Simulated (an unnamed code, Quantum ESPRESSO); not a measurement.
# Gate doping of puckered SnSe, 1 layer, part 2 of 7

Aim: where the induced charge goes and how the bands change when puckered SnSe, 1 layer is doped by a gate.

Quantum ESPRESSO 7.5; plane-wave DFT, PBE, GBRV ultrasoft pseudopotentials; geometry by the unnamed code with PAW datasets.

So far: The starting structure; Relaxation with the unnamed code.

### 3. Self-consistent run: neutral sheet, no gate

The neutral sheet is the reference for densities and bands.

Level of this step: plane-wave DFT, PBE, GBRV ultrasoft pseudopotentials (Quantum ESPRESSO 7.5).

Contents of g0.in:

```
&control
  prefix = 'g0'
  outdir = './out'
  pseudo_dir = './pseudo'
  calculation = 'scf'
  tprnfor = .true.
  tefield = .true.
  dipfield = .true.
/
&system
  ibrav = 0
  nat = 4
  ntyp = 2
  ecutwfc = 40
  ecutrho = 200
  occupations = 'smearing'
  smearing = 'fd'
  degauss = 0.004
  edir = 3
  emaxpos = 0.221931
  eopreg = 0.01
  eamp = 0.0
  nbnd = 26
/
&electrons
  conv_thr = 1e-07
  mixing_beta = 0.4
  electron_maxstep = 120
  mixing_mode = 'local-TF'
/
ATOMIC_SPECIES
  Sn  118.7100  sn_pbe_v1.4.uspp.F.UPF
  Se  78.9710  se_pbe_v1.uspp.F.UPF
CELL_PARAMETERS angstrom
  4.42130445815727 0.00000000000000 0.00000000000000
  0.00000000000000 4.28063122222374 0.00000000000000
  0.00000000000000 0.00000000000000 24.79360000000000
ATOMIC_POSITIONS crystal
  Sn  0.028900785717 0.000000000000 0.444341746943
  Se  0.471098515365 0.500000000000 0.446252065996
  Se  0.971099420658 0.000000000000 0.553748175253
  Sn  0.528901278259 0.500000000000 0.555658011808
K_POINTS automatic
  8 8 1 0 0 0
```

Run with:

```bash
OMP_NUM_THREADS=1 mpirun -n 4 pw.x -nk 4 -in g0.in > g0.out
```

Output:

```text
Program PWSCF v.7.5 starts
[citation notice left out]

     Parallel version (MPI & OpenMP), running on       4 processor cores
     Number of MPI processes:                 4
     Threads/MPI process:                     1

     MPI processes distributed on     1 nodes
[...]
Current dimensions of program PWSCF are:
     Max number of different atomic species (ntypx) = 10
     Max number of k-points (npk) =  40000
     Max angular momentum in pseudopotentials (lmaxx) =  4
     Presently no symmetry can be used with electric field

     K-points division:     npool     =       4
     Subspace diagonalization in iterative solution of the eigenvalue problem:
     a serial algorithm will be used

     G-vector sticks info
     --------------------
     sticks:   dense  smooth     PW     G-vecs:    dense   smooth      PW
     Sum        1073     869    251               151183   108313   17265

     Using Slab Decomposition

     bravais-lattice index     =            0
     lattice parameter (alat)  =       8.3551  a.u.
     unit-cell volume          =    3166.6089 (a.u.)^3
     number of atoms/cell      =            4
     number of atomic types    =            2
     number of electrons       =        40.00
     number of Kohn-Sham states=           26
     kinetic-energy cutoff     =      40.0000  Ry
     charge density cutoff     =     200.0000  Ry
     scf convergence threshold =      1.0E-07
     mixing beta               =       0.4000
     number of iterations used =            8  local-TF  mixing
     Exchange-correlation= SLA  PW   PBE  PBE
                           (   1   4   3   4   0   0   0)

     celldm(1)=   8.355055  celldm(2)=   0.000000  celldm(3)=   0.000000
     celldm(4)=   0.000000  celldm(5)=   0.000000  celldm(6)=   0.000000

     crystal axes: (cart. coord. in units of alat)
               a(1) = (   1.000000   0.000000   0.000000 )
               a(2) = (   0.000000   0.968183   0.000000 )
               a(3) = (   0.000000   0.000000   5.607757 )

     reciprocal axes: (cart. coord. in units 2 pi/alat)
               b(1) = (  1.000000  0.000000  0.000000 )
               b(2) = (  0.000000  1.032863  0.000000 )
               b(3) = (  0.000000  0.000000  0.178324 )

     PseudoPot. # 1 for Sn read from file:
     ./pseudo/sn_pbe_v1.4.uspp.F.UPF
     Pseudo is Ultrasoft + core correction, Zval = 14.0
     Generated by new atomic code, or converted to UPF format
     Using radial grid of  891 points,  6 beta functions with:
                l(1) =   0
                l(2) =   0
                l(3) =   1
                l(4) =   1
                l(5) =   2
                l(6) =   2
     Q(r) pseudized with  8 coefficients,  rinner =    1.350   1.350   1.350
                                                       1.350   1.350

     PseudoPot. # 2 for Se read from file:
     ./pseudo/se_pbe_v1.uspp.F.UPF
     Pseudo is Ultrasoft + core correction, Zval =  6.0
     Generated by new atomic code, or converted to UPF format
     Using radial grid of  877 points,  6 beta functions with:
                l(1) =   0
                l(2) =   0
                l(3) =   1
                l(4) =   1
                l(5) =   2
                l(6) =   2
     Q(r) pseudized with  8 coefficients,  rinner =    1.300   1.300   1.300
                                                       1.300   1.300

     atomic species   valence    mass     pseudopotential
     Sn               14.00   118.71000     Sn( 1.00)
     Se                6.00    78.97100     Se( 1.00)

     No symmetry found

   Cartesian axes

     site n.     atom                  positions (alat units)
         1        Sn     tau(   1) = (   0.0289008   0.0000000   2.4917604  )
         2        Se     tau(   2) = (   0.4710985   0.4840914   2.5024730  )
         3        Se     tau(   3) = (   0.9710994   0.0000000   3.1052851  )
         4        Sn     tau(   4) = (   0.5289013   0.4840914   3.1159950  )

     number of k points=    34  Fermi-Dirac smearing, width (Ry)=  0.0040
                       cart. coord. in units 2pi/alat
        k(    1) = (   0.0000000   0.0000000   0.0000000), wk =   0.0312500
        k(    2) = (   0.0000000   0.1291078   0.0000000), wk =   0.0625000
        k(    3) = (   0.0000000   0.2582157   0.0000000), wk =   0.0625000
        k(    4) = (   0.0000000   0.3873235   0.0000000), wk =   0.0625000
        k(    5) = (   0.0000000  -0.5164314   0.0000000), wk =   0.0312500
        k(    6) = (   0.1250000   0.0000000   0.0000000), wk =   0.0625000
        k(    7) = (   0.1250000   0.1291078   0.0000000), wk =   0.0625000
        k(    8) = (   0.1250000   0.2582157   0.0000000), wk =   0.0625000
        k(    9) = (   0.1250000   0.3873235   0.0000000), wk =   0.0625000
        k(   10) = (   0.1250000  -0.5164314   0.0000000), wk =   0.0625000
[...]
k(   34) = (  -0.5000000  -0.5164314   0.0000000), wk =   0.0312500

     Dense  grid:   151183 G-vectors     FFT dimensions: (  40,  40, 216)

     Smooth grid:   108313 G-vectors     FFT dimensions: (  36,  36, 192)

     Initial potential from superposition of free atoms

     starting charge      37.9998, renormalised to      40.0000

     negative rho (up, down):  5.894E-04 0.000E+00

     Adding external electric field

     Computed dipole along edir(3) :
        Dipole               -0.0000 Ry au,         -0.0000 Debye
        Dipole field         -0.0000 Ry au,

        Potential amp.        0.0000 Ry
        Total length         46.3846 bohr

     Starting wfcs are   26 randomized atomic wfcs

     Self-consistent Calculation

     iteration #  1     ecut=    40.00 Ry     beta= 0.40
     Davidson diagonalization with overlap
     ethr =  1.00E-02,  avg # of iterations =  3.7

     negative rho (up, down):  8.007E-03 0.000E+00

     Adding external electric field

     Computed dipole along edir(3) :
        Dipole                0.0709 Ry au,          0.1801 Debye
        Dipole field          0.0003 Ry au,

        Potential amp.       -0.0261 Ry
        Total length         46.3846 bohr

     total energy              =    -406.09044593 Ry
     estimated scf accuracy    <       1.24926222 Ry

     iteration #  2     ecut=    40.00 Ry     beta= 0.40
[...]
total energy              =    -405.79690439 Ry
     estimated scf accuracy    <       0.00160105 Ry

     iteration # 11     ecut=    40.00 Ry     beta= 0.40
[...]
c_bands:  1 eigenvalues not converged
[...]
negative rho (up, down):  7.020E-03 0.000E+00

[...]
Dipole                0.0454 Ry au,          0.1153 Debye
[...]
total energy              =    -405.79672883 Ry
     estimated scf accuracy    <       0.00039245 Ry

     iteration # 12     ecut=    40.00 Ry     beta= 0.40
[...]
c_bands:  2 eigenvalues not converged
[...]
negative rho (up, down):  4.831E-03 0.000E+00

[...]
Dipole                0.0361 Ry au,          0.0917 Debye
[...]
total energy              =    -405.79673029 Ry
     estimated scf accuracy    <       0.00012919 Ry

     iteration # 13     ecut=    40.00 Ry     beta= 0.40
[...]
negative rho (up, down):  1.582E-03 0.000E+00

[...]
Dipole                0.0039 Ry au,          0.0100 Debye
[...]
total energy              =    -405.79672189 Ry
     estimated scf accuracy    <       0.00005358 Ry

     iteration # 14     ecut=    40.00 Ry     beta= 0.40
[...]
c_bands:  1 eigenvalues not converged
     c_bands:  1 eigenvalues not converged
[...]
negative rho (up, down):  1.910E-03 0.000E+00

[...]
Dipole                0.0062 Ry au,          0.0157 Debye
[...]
total energy              =    -405.79671162 Ry
     estimated scf accuracy    <       0.00008242 Ry

     iteration # 15     ecut=    40.00 Ry     beta= 0.40
[...]
negative rho (up, down):  1.062E-03 0.000E+00

[...]
Dipole                0.0012 Ry au,          0.0030 Debye
[...]
total energy              =    -405.79671528 Ry
     estimated scf accuracy    <       0.00001146 Ry

     iteration # 16     ecut=    40.00 Ry     beta= 0.40
[...]
c_bands:  1 eigenvalues not converged
[...]
negative rho (up, down):  7.363E-04 0.000E+00

[...]
Dipole               -0.0015 Ry au,         -0.0039 Debye
[...]
total energy              =    -405.79671425 Ry
     estimated scf accuracy    <       0.00001560 Ry

     iteration # 17     ecut=    40.00 Ry     beta= 0.40
[...]
c_bands:  1 eigenvalues not converged
[...]
negative rho (up, down):  6.596E-04 0.000E+00

[...]
Dipole               -0.0005 Ry au,         -0.0013 Debye
[...]
total energy              =    -405.79671544 Ry
     estimated scf accuracy    <       0.00000119 Ry

     iteration # 18     ecut=    40.00 Ry     beta= 0.40
[...]
negative rho (up, down):  6.153E-04 0.000E+00

[...]
Dipole               -0.0005 Ry au,         -0.0013 Debye
[...]
total energy              =    -405.79671624 Ry
     estimated scf accuracy    <       0.00000024 Ry

     iteration # 19     ecut=    40.00 Ry     beta= 0.40
[...]
negative rho (up, down):  6.198E-04 0.000E+00

[...]
Dipole                0.0000 Ry au,          0.0001 Debye
[...]
End of self-consistent calculation

          k = 0.0000 0.0000 0.0000 ( 13571 PWs)   bands (ev):

   -22.8729 -22.8647 -22.8646 -22.8585 -22.8581 -22.8345 -22.8299 -22.8271
   -22.8182 -22.8143 -14.9064 -13.8881  -7.8832  -6.8585  -5.0408  -4.6698
    -4.5877  -3.4205  -3.4098  -2.1855  -0.0699   1.6537   2.1562   2.2926
     2.7405   2.7770

          k = 0.0000 0.1291 0.0000 ( 13549 PWs)   bands (ev):

   -22.8711 -22.8657 -22.8633 -22.8606 -22.8561 -22.8349 -22.8300 -22.8262
   -22.8192 -22.8143 -14.8376 -13.8754  -8.0878  -7.1162  -5.0208  -4.6013
    -4.3989  -3.4113  -3.0649  -2.2371  -0.0196   1.6867   1.8836   1.9385
     2.3799   2.8698

          k = 0.0000 0.2582 0.0000 ( 13542 PWs)   bands (ev):

   -22.8681 -22.8679 -22.8625 -22.8603 -22.8526 -22.8363 -22.8298 -22.8238
   -22.8216 -22.8147 -14.6450 -13.8643  -8.5020  -7.7185  -4.8337  -4.3268
    -4.0126  -3.2592  -2.4437  -2.4127   0.1832   0.4865   1.0828   1.6636
     2.1366   2.5198

          k = 0.0000 0.3873 0.0000 ( 13552 PWs)   bands (ev):

   -22.8704 -22.8693 -22.8601 -22.8580 -22.8477 -22.8389 -22.8289 -22.8245
   -22.8207 -22.8157 -14.3737 -13.9230  -8.7889  -8.3403  -4.4591  -3.9318
    -3.6897  -3.1799  -2.5086  -1.8328  -0.5069   0.4302   0.5343   0.7563
     1.0994   2.0080

          k = 0.0000-0.5164 0.0000 ( 13544 PWs)   bands (ev):

   -22.8710 -22.8710 -22.8579 -22.8578 -22.8428 -22.8428 -22.8270 -22.8270
   -22.8177 -22.8177 -14.1032 -14.1032  -8.7410  -8.7409  -4.0179  -4.0178
    -3.3914  -3.3914  -2.0613  -2.0612  -0.3116  -0.3115   0.4412   0.4413
     1.2698   1.2700

          k = 0.1250 0.0000 0.0000 ( 13541 PWs)   bands (ev):

   -22.8722 -22.8651 -22.8643 -22.8592 -22.8564 -22.8346 -22.8293 -22.8269
   -22.8185 -22.8150 -14.8450 -13.8865  -8.0971  -7.1328  -5.0097  -4.4846
    -4.4362  -3.3447  -3.0746  -2.2590  -0.0179   1.5949   1.7737   2.0970
     2.3455   2.8478

[...]
the Fermi energy is    -1.0812 ev

!    total energy              =    -405.79671634 Ry
     estimated scf accuracy    <       0.00000003 Ry
     smearing contrib. (-TS)   =      -0.00000024 Ry
     internal energy E=F+TS    =    -405.79671610 Ry

     The total energy is F=E-TS. E is the sum of the following terms:
     one-electron contribution =   -1611.33486287 Ry
     hartree contribution      =     816.53261828 Ry
     xc contribution           =    -145.26041280 Ry
     ewald contribution        =     534.26594129 Ry
     electric field correction =       0.00000000 Ry

     convergence has been achieved in  19 iterations

     negative rho (up, down):  6.198E-04 0.000E+00

     Forces acting on atoms (cartesian axes, Ry/au):

     atom    1 type  1   force =    -0.00019535   -0.00000091   -0.00002073
     atom    2 type  2   force =     0.00018127   -0.00000035   -0.00021417
     atom    3 type  2   force =     0.00018330   -0.00000050    0.00032134
     atom    4 type  1   force =    -0.00016921    0.00000176   -0.00008645

     Total force =     0.000539     Total SCF correction =     0.000484
     SCF correction compared to forces is large: reduce conv_thr to get better values

[...]
=------------------------------------------------------------------------------=
   JOB DONE.
=------------------------------------------------------------------------------=
[key lines of the parts left out:]
Dipole field          0.0000 Ry au,
```

Numbers from this step:

```
free energy                          : -5521.1456 eV
Fermi energy                         : -1.081 eV
dipole along the normal              : 2.08e-5 e·Å
valence top, on the run's zero       : -1.632 eV
conduction bottom, on the run's zero : -0.5069 eV
gap by band count                    : 1.125 eV
```

The run needed 19 iterations to bring the estimated error under 1e-07 Ry.

### 4. Valence density

The density shows how far the electrons spill into the vacuum.

Contents of g0.rho.in:

```
&inputpp
  prefix = 'g0'
  outdir = './out'
  filplot = 'g0.rho.dat'
  plot_num = 0
/
```

Run with:

```bash
OMP_NUM_THREADS=1 mpirun -n 4 pp.x -in g0.rho.in > g0.rho.out
```

Output:

```text
[banner, memory and clock lines left out]
Program POST-PROC v.7.5 starts

          URL

     ./out/g0.save/

     IMPORTANT: XC functional enforced from input :
     Exchange-correlation= PBE
                           (   1   4   3   4   0   0   0)
     Any further DFT definition will be discarded
     Please, verify this is what you really want

     negative rho (up, down):  6.198E-04 0.000E+00

     Adding external electric field

     Computed dipole along edir(3) :
        Dipole                0.0000 Ry au,          0.0001 Debye
        Dipole field          0.0000 Ry au,

        Potential amp.       -0.0000 Ry
        Total length         46.3846 bohr

     Calling punch_plot, plot_num =   0
     Writing data to file  g0.rho.dat
     Message from routine chdens:
     namelist plot not found or invalid, exiting
```

This step gave:

- electrons by integration: 40.00 e

Mean over planes. The valence density, planar mean by z:

```tsv
z (Å)	valence density, planar mean (e/Å³)
7	2.6e-5
8	4.5e-4
9	0.00790
10	0.122
11	0.838
12	0.168
13	0.244
14	0.744
15	0.0716
16	0.00438
17	2.5e-4
18	1.4e-5
```

Valence density in the ca plane at fractional y = 0.000, with atoms of Sn and Se within 0.2 Å of it. It is the smooth field of the valence electrons, not physical close to the nuclei.

Values in units of 1e0 e/Å³, 7 rows by 16 columns, each cell a mean:
```
0.0 0.0 0.0 0.0 0.0 0.0 0.1 1.2 3.5 0.4 0.8 0.7 0.1 0.0 0.0 0.0
0.0 0.0 0.0 0.0 0.0 0.0 0.0 0.2 0.3 0.1 0.4 0.4 0.1 0.0 0.0 0.0
0.0 0.0 0.0 0.0 0.0 0.0 0.0 0.0 0.1 0.0 0.1 0.1 0.0 0.0 0.0 0.0
0.0 0.0 0.0 0.0 0.0 0.0 0.0 0.0 0.0 0.0 0.0 0.0 0.0 0.0 0.0 0.0
0.0 0.0 0.0 0.0 0.0 0.0 0.0 0.1 0.1 0.1 0.1 0.1 0.0 0.0 0.0 0.0
0.0 0.0 0.0 0.0 0.0 0.0 0.0 0.7 1.8 0.2 0.4 0.4 0.1 0.0 0.0 0.0
0.0 0.0 0.0 0.0 0.0 0.0 0.1 2.8 7.5 0.5 0.7 0.7 0.1 0.0 0.0 0.0
```
Columns run along c (16.0 Å, from fractional 0.12 to 0.77 of the cell), rows up along a (4.4 Å). Atoms in or near the plane, at fractional coordinates: Sn at (0.44, 0.03), Se at (0.55, 0.97).

### 5. Potential by pp.x

The neutral sheet's potential is written as the reference.

Contents of g0.pot.in:

```
&inputpp
  prefix = 'g0'
  outdir = './out'
  filplot = 'g0.pot.dat'
  plot_num = 11
/
```

Run with:

```bash
OMP_NUM_THREADS=1 mpirun -n 4 pp.x -in g0.pot.in > g0.pot.out
```

(Part 2 of 7 ends here.)

[Logs are printed without paths, hosts, clocks, repeated set-up lines and the standing remarks that a program may print on its own settings, such as how far it seeks lower states.]

[Hosts, paths, dates, database ids (printed as entryN), source tags and the programs' standing remarks are cut or masked in the printed files.]

[Maps of the electrostatic potential energy from the unnamed code leave out the sawtooth potential of an applied field or a dipole correction, so their vacuum need not be flat; planar profiles and work functions include it.]
